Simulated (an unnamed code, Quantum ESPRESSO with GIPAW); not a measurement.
# B14MgO22: from melt to NMR spectrum

Aim: build a small model, relax it by DFT, and compute the NMR parameters of every atom, sorted by its surroundings. The system is a borate glass of 37 atoms, B14MgO22.

## (1) Electric field gradients

Quadrupolar couplings follow from the ground-state density, with its shape near the nuclei restored by PAW, so they come from a single point.

This step: DFT, PBE, plane waves, PAW, scalar-relativistic, field gradients; PAW set soft_1, on the relaxed atoms.

input.yaml

```yaml
crystal:
  lattice:
    - [6.85013775, -0.01191442, -0.18342803]
    - [-0.01191442, 7.82387498, 0.46290795]
    - [-0.18342803, 0.46290795, 8.1426958]
  atoms:
    - { symbol: B, position: [0.67469472, 0.73641314, 0.91520825] }
    - { symbol: B, position: [0.728601, 0.29427683, 0.30963532] }
    - { symbol: B, position: [0.04938707, 0.32708951, 0.69975425] }
    - { symbol: B, position: [0.17902887, 0.8243772, 0.7164118] }
    - { symbol: B, position: [0.41453751, 0.11089602, 0.26636137] }
    - { symbol: B, position: [0.41309729, 0.80024989, 0.31111953] }
    - { symbol: B, position: [0.06167764, 0.78679119, 0.4222506] }
    - { symbol: B, position: [0.7029995, 0.25269074, 0.72808996] }
    - { symbol: B, position: [0.0374279, 0.67112168, -0.01791577] }
    - { symbol: B, position: [0.20134643, 0.41218759, 0.97095394] }
    - { symbol: B, position: [0.51181159, -0.01472703, 0.74165728] }
    - { symbol: B, position: [0.05944267, 0.12506061, 0.31869392] }
    - { symbol: B, position: [0.73401284, 0.61811672, 0.34450523] }
    - { symbol: B, position: [0.53047605, 0.45002537, 0.89884325] }
    - { symbol: Mg, position: [0.15042069, 0.46164023, 0.35732573] }
    - { symbol: O, position: [0.13740102, 0.78554787, 0.88093615] }
    - { symbol: O, position: [0.92883958, 0.26651305, 0.30476125] }
    - { symbol: O, position: [0.34739959, 0.91312867, 0.67652089] }
    - { symbol: O, position: [0.14885132, 0.53456948, 0.07588874] }
    - { symbol: O, position: [0.84240201, 0.67579774, 0.0046988] }
    - { symbol: O, position: [0.01302013, 0.95984261, 0.34237334] }
    - { symbol: O, position: [0.67708131, 0.3896321, 0.81623865] }
    - { symbol: O, position: [0.06144789, 0.36129299, 0.8669539] }
    - { symbol: O, position: [0.65489126, 0.9030663, 0.84884958] }
    - { symbol: O, position: [0.60333593, 0.74864433, 0.339893] }
    - { symbol: O, position: [0.05148762, 0.77705164, 0.59842321] }
    - { symbol: O, position: [0.54488313, 0.15316959, 0.68934816] }
    - { symbol: O, position: [0.24935095, 0.2022016, 0.30129314] }
    - { symbol: O, position: [0.37966513, 0.95421667, 0.21359835] }
    - { symbol: O, position: [0.52195193, 0.62438907, -0.09357459] }
    - { symbol: O, position: [0.60297333, 0.16324382, 0.28750782] }
    - { symbol: O, position: [0.87904535, 0.23053923, 0.66399344] }
    - { symbol: O, position: [0.38929618, 0.34757289, 0.97382413] }
    - { symbol: O, position: [0.93004062, 0.64577083, 0.36478145] }
    - { symbol: O, position: [0.65879749, 0.45502481, 0.3250628] }
    - { symbol: O, position: [0.25737018, 0.71237985, 0.3770306] }
    - { symbol: O, position: [0.17449528, 0.38160718, 0.5897855] }
  symmetry: { detect: false }
kpoints:
  mp_grid: { grid: [2, 2, 2] }
scf:
  occupations: { method: fixed }
hamiltonian:
  xc: pbe
  pseudopotentials: { kind: paw, frozen_core: stored, paw: { folder: soft_1 } }
output:
  forces: true
  stress: true
  efg: { quadrupole_moments_barn: { B: 0.04059, Mg: 0.1994, O: -0.02558 } }
  write_density: true
  write_potential: true
  elf: true
  volumetric_format: npy
```

Started as:

```console
dft run input.yaml --threads 4 --pin off --max-ram 14336MiB --backend cpu --events-out ev --progress --plain --runs-dir out
```

What it wrote:

```text
[... set-up, SCF cycles and energies left out ...]
--- PAW observables at the nuclei: V_zz in 10²¹ V/m², potentials from the cell's mean, atoms counted from 1 ---
  atom   1  B  V_zz =    +2.567679   η = 0.1419   by run symmetry: not_imposed   C_q = +2.5201 MHz
            electrostatic potential = -317.564688 V   contact ρ = none
  atom   2  B  V_zz =    +2.417489   η = 0.0902   by run symmetry: not_imposed   C_q = +2.3727 MHz
            electrostatic potential = -317.078599 V   contact ρ = none
  atom   3  B  V_zz =    +2.255503   η = 0.7558   by run symmetry: not_imposed   C_q = +2.2137 MHz
            electrostatic potential = -318.948901 V   contact ρ = none
  atom   4  B  V_zz =    +2.133236   η = 0.3816   by run symmetry: not_imposed   C_q = +2.0937 MHz
            electrostatic potential = -317.848897 V   contact ρ = none
  atom   5  B  V_zz =    +2.696746   η = 0.1195   by run symmetry: not_imposed   C_q = +2.6468 MHz
            electrostatic potential = -317.177555 V   contact ρ = none
  atom   6  B  V_zz =    +2.668801   η = 0.1274   by run symmetry: not_imposed   C_q = +2.6193 MHz
            electrostatic potential = -317.575417 V   contact ρ = none
  atom   7  B  V_zz =    -0.660335   η = 0.4861   by run symmetry: not_imposed   C_q = -0.6481 MHz
            electrostatic potential = -316.716222 V   contact ρ = none
  atom   8  B  V_zz =    +2.585404   η = 0.2402   by run symmetry: not_imposed   C_q = +2.5375 MHz
            electrostatic potential = -318.085819 V   contact ρ = none
  atom   9  B  V_zz =    +2.709955   η = 0.1211   by run symmetry: not_imposed   C_q = +2.6597 MHz
            electrostatic potential = -317.132740 V   contact ρ = none
  atom  10  B  V_zz =    +2.785774   η = 0.2233   by run symmetry: not_imposed   C_q = +2.7341 MHz
            electrostatic potential = -317.566978 V   contact ρ = none
  atom  11  B  V_zz =    +2.417596   η = 0.1941   by run symmetry: not_imposed   C_q = +2.3728 MHz
            electrostatic potential = -317.726001 V   contact ρ = none
  atom  12  B  V_zz =    +2.223492   η = 0.3360   by run symmetry: not_imposed   C_q = +2.1823 MHz
            electrostatic potential = -317.021709 V   contact ρ = none
  atom  13  B  V_zz =    +2.280812   η = 0.2240   by run symmetry: not_imposed   C_q = +2.2385 MHz
            electrostatic potential = -317.447758 V   contact ρ = none
  atom  14  B  V_zz =    +2.565686   η = 0.0967   by run symmetry: not_imposed   C_q = +2.5181 MHz
            electrostatic potential = -317.726788 V   contact ρ = none
  atom  15  Mg V_zz =    +2.057908   η = 0.9450   by run symmetry: not_imposed   C_q = +9.9221 MHz
            electrostatic potential = -1097.507610 V   contact ρ = none
  atom  16  O  V_zz =   +11.336180   η = 0.7490   by run symmetry: not_imposed   C_q = -7.0117 MHz
            electrostatic potential = -616.711675 V   contact ρ = none
  atom  17  O  V_zz =   +10.218074   η = 0.1575   by run symmetry: not_imposed   C_q = -6.3201 MHz
            electrostatic potential = -615.949504 V   contact ρ = none
  atom  18  O  V_zz =   +11.196283   η = 0.4427   by run symmetry: not_imposed   C_q = -6.9251 MHz
            electrostatic potential = -616.733594 V   contact ρ = none
  atom  19  O  V_zz =   -11.230373   η = 0.6302   by run symmetry: not_imposed   C_q = +6.9462 MHz
            electrostatic potential = -616.252843 V   contact ρ = none
  atom  20  O  V_zz =   +10.723802   η = 0.8225   by run symmetry: not_imposed   C_q = -6.6329 MHz
            electrostatic potential = -616.434446 V   contact ρ = none
  atom  21  O  V_zz =   +12.049555   η = 0.5465   by run symmetry: not_imposed   C_q = -7.4529 MHz
            electrostatic potential = -616.792450 V   contact ρ = none
  atom  22  O  V_zz =   +10.189028   η = 0.6079   by run symmetry: not_imposed   C_q = -6.3021 MHz
            electrostatic potential = -616.792898 V   contact ρ = none
  atom  23  O  V_zz =    +9.827023   η = 0.6672   by run symmetry: not_imposed   C_q = -6.0782 MHz
            electrostatic potential = -617.035753 V   contact ρ = none
  atom  24  O  V_zz =    +9.744166   η = 0.6588   by run symmetry: not_imposed   C_q = -6.0270 MHz
            electrostatic potential = -616.626292 V   contact ρ = none
  atom  25  O  V_zz =   +11.118090   η = 0.7117   by run symmetry: not_imposed   C_q = -6.8768 MHz
[...]
atom  26  O  V_zz =   +10.514375   η = 0.1703   by run symmetry: not_imposed   C_q = -6.5034 MHz
[...]
atom  27  O  V_zz =    +9.725987   η = 0.3619   by run symmetry: not_imposed   C_q = -6.0157 MHz
[...]
atom  28  O  V_zz =    +8.748180   η = 0.1262   by run symmetry: not_imposed   C_q = -5.4109 MHz
[...]
atom  29  O  V_zz =   -13.323932   η = 0.5648   by run symmetry: not_imposed   C_q = +8.2411 MHz
[...]
atom  30  O  V_zz =    +9.741073   η = 0.0957   by run symmetry: not_imposed   C_q = -6.0251 MHz
            electrostatic potential = -616.672865 V   contact ρ = none
  atom  31  O  V_zz =   +11.414640   η = 0.8059   by run symmetry: not_imposed   C_q = -7.0602 MHz
            electrostatic potential = -616.355876 V   contact ρ = none
  atom  32  O  V_zz =    +8.908323   η = 0.3934   by run symmetry: not_imposed   C_q = -5.5100 MHz
            electrostatic potential = -617.211518 V   contact ρ = none
  atom  33  O  V_zz =   -10.243158   η = 0.8673   by run symmetry: not_imposed   C_q = +6.3356 MHz
            electrostatic potential = -616.596704 V   contact ρ = none
  atom  34  O  V_zz =   +10.030536   η = 0.2799   by run symmetry: not_imposed   C_q = -6.2041 MHz
            electrostatic potential = -616.704876 V   contact ρ = none
  atom  35  O  V_zz =   +10.392908   η = 0.5826   by run symmetry: not_imposed   C_q = -6.4282 MHz
            electrostatic potential = -616.326120 V   contact ρ = none
  atom  36  O  V_zz =    +9.135155   η = 0.8494   by run symmetry: not_imposed   C_q = -5.6503 MHz
            electrostatic potential = -616.731017 V   contact ρ = none
  atom  37  O  V_zz =    -6.800076   η = 0.5379   by run symmetry: not_imposed   C_q = +4.2060 MHz
            electrostatic potential = -618.949158 V   contact ρ = none
--- Band table (eV; the first three rows and the last of 8) ---
  k-point 0: bands = ["-71.6319", "-38.4324", "-38.3939", "-38.3369", "-19.2375", "-19.0322", "-18.5211", "-18.4039", "-18.3408", "-18.2858", "-18.1367", "-17.9907", "-17.7661", "-17.6586", "-17.5328", "-17.3962", "-17.2470", "-17.1255", "-17.0445", "-16.9761", "-16.9121", "-16.8013", "-16.7072", "-16.5321", "-16.3864", "-14.7956", "-7.9969", "-7.8513", "-7.6434", "-7.4317", "-7.0753", "-7.0473", "-6.9567", "-6.7225" [...]
  k-point 1: bands = ["-71.6319", "-38.4324", "-38.3939", "-38.3369", "-19.2201", "-19.0540", "-18.5034", "-18.4000", "-18.3749", "-18.2700", "-18.1274", "-18.0247", "-17.7393", "-17.6571", "-17.5382", "-17.3952", "-17.2373", "-17.1259", "-17.0456", "-16.9793", "-16.9114", "-16.8024", "-16.7046", "-16.5332", "-16.3911", "-14.7944", "-7.9782", "-7.8857", "-7.6368", "-7.4230", "-7.0805", "-7.0474", "-6.9519", "-6.7266" [...]
  k-point 2: bands = ["-71.6319", "-38.4324", "-38.3939", "-38.3369", "-19.1475", "-19.0180", "-18.7598", "-18.5879", "-18.2850", "-18.0500", "-18.0039", "-17.9653", "-17.8415", "-17.6351", "-17.5663", "-17.4891", "-17.1516", "-17.0632", "-17.0464", "-17.0164", "-16.9009", "-16.8924", "-16.6756", "-16.5605", "-16.3783", "-14.7959", "-7.9807", "-7.8678", "-7.6546", "-7.4086", "-7.2553", "-7.0768", "-6.7939", "-6.6365" [...]
  k-point 7: bands = ["-71.6319", "-38.4324", "-38.3939", "-38.3369", "-18.9524", "-18.8206", "-18.7605", "-18.7366", "-18.5270", "-18.4065", "-18.2475", "-18.0241", "-17.5109", "-17.4633", "-17.3177", "-17.2862", "-17.2731", "-17.1519", "-17.1276", "-17.0077", "-16.9407", "-16.8802", "-16.6108", "-16.5467", "-16.3981", "-14.7903", "-8.3708", "-7.9978", "-7.6220", "-7.4828", "-7.2527", "-7.1201", "-6.7820", "-6.5741" [...]
```

The job ended after 14 s (4 threads of Arm Neoverse V1, shared host; peak memory 1.5 GiB; 56 s of CPU time).

The largest coupling is 9.9 MHz, on Mg15 (Mg[6]).

Electrostatic potential energy in the ab plane at fractional z = 0.342, with atoms of B and Mg and O within 0.2 Å of it. With pseudopotentials it is smooth inside the atoms' cores, unlike the true potential.

Ten even steps from '_' (-42 eV) to '@' (9 eV), each cell a mean:
```
__..**@@@@@@@@%%%%@@@@@@@@@@@@@@@@##..
..::##@@@@@@%%%%%%%%@@@@@@@@@@@@@@%%--
++**%%@@@@%%##++==**%%@@@@@@@@@@@@@@##
****##%%%%##++..__--++==++@@@@@@@@@@%%
****####==----..__--::__..**@@@@@@@@%%
####%%++....::++==**::____==##%%##++++
++%%%%**::::++%%%%%%**----::::++--....
++%%%%%%####%%@@@@@@@@%%==____::::__..
##%%####%%%%@@@@@@@@@@%%++..__--++--==
%%**::::++##%%@@@@@@@@%%==--++##%%%%%%
##::____..**%%@@@@@@@@==....++%%@@@@@@
##::____..**%%@@@@@@%%--____++%%@@@@%%
%%++::::++##%%@@@@@@@@**::::**%%%%@@@@
%%%%####%%%%@@@@@@@@@@%%**--::++##**##
**%%%%%%%%%%@@@@@@@@@@%%++____--==::::
==%%%%##==--##@@@@@@@@%%**::..====....
++==**==....==%%%%%%##====****####==--
..__::++::::++##**##++::::##%%@@@@%%**
..__::**######++==****==++@@@@@@@@%%**
--::++%%%%%%%%****##%%@@@@@@@@@@@@@@##
..::##@@@@@@%%%%%%%%@@@@@@@@@@@@@@%%--
```
Columns run along a (6.9 Å; values clipped at the 3rd and 97th percentile), rows up along b (7.8 Å). Atoms in or near the plane, at fractional coordinates: B at (0.06, 0.13), B at (0.73, 0.62), Mg at (0.15, 0.46), O at (0.01, 0.96), O at (0.60, 0.75), O at (0.93, 0.65), O at (0.66, 0.46).

Valence density in the ab plane at fractional z = 0.342, with atoms of B and Mg and O within 0.2 Å of it. It is the smooth field of the valence electrons, not physical close to the nuclei.

Ten steps, logarithmic in the rise over the least value, from '_' (0 e/Å³) to '@' (16 e/Å³), each cell a mean:
```
%%##==..____..::::..____________..==##
##**==..__....::::....__________..--**
====::......::::::::::::::..______::--
--::::::--------::--==++++--..____..::
::::::==++**++==--==**%%##==::....::::
--::--++####++==--==**%%##++--::--++++
++::::==****++--::::==****==--==++####
++::..::====--..__..::--==----==**####
==::....::....______..::--------==++++
::::++++--__________..--++++==::::::::
..++@@@@**..________--++####++::......
..++@@@@**..______..--**%%##++::..____
..::++**--__________::==****==::......
--..........________..::====------====
==::..::----::______..::------==++****
++::::==++**==::....::--==----==++####
==----++####++::..::==++++==::::==++++
------++****==--::--++****==::..::----
--------------::::--==++++--..____..::
++==--::....::::::::::::::..______::--
##**==..____..::........________..--**
```
Columns run along a (6.9 Å), rows up along b (7.8 Å). Atoms in or near the plane, at fractional coordinates: B at (0.06, 0.13), B at (0.73, 0.62), Mg at (0.15, 0.46), O at (0.01, 0.96), O at (0.60, 0.75), O at (0.93, 0.65), O at (0.66, 0.46).

(Continued in part 2 of 3.)

[Banner, clock, file and message-heading lines were taken out of the pw.x and gipaw.x logs.]

[Logs are printed without paths, hosts, clocks, repeated set-up lines and the standing remarks that a program may print on its own settings, such as how far it seeks lower states.]

[Hosts, paths, dates, database ids (printed as entryN), source tags and the programs' standing remarks are cut or masked in the printed files.]

[Where a shifted k mesh is named, it is that of the shielding runs; field gradients and relaxations by the unnamed code can have run on the unshifted mesh.]

[This study's Quantum ESPRESSO runs used a patched development version (8.0dev).]
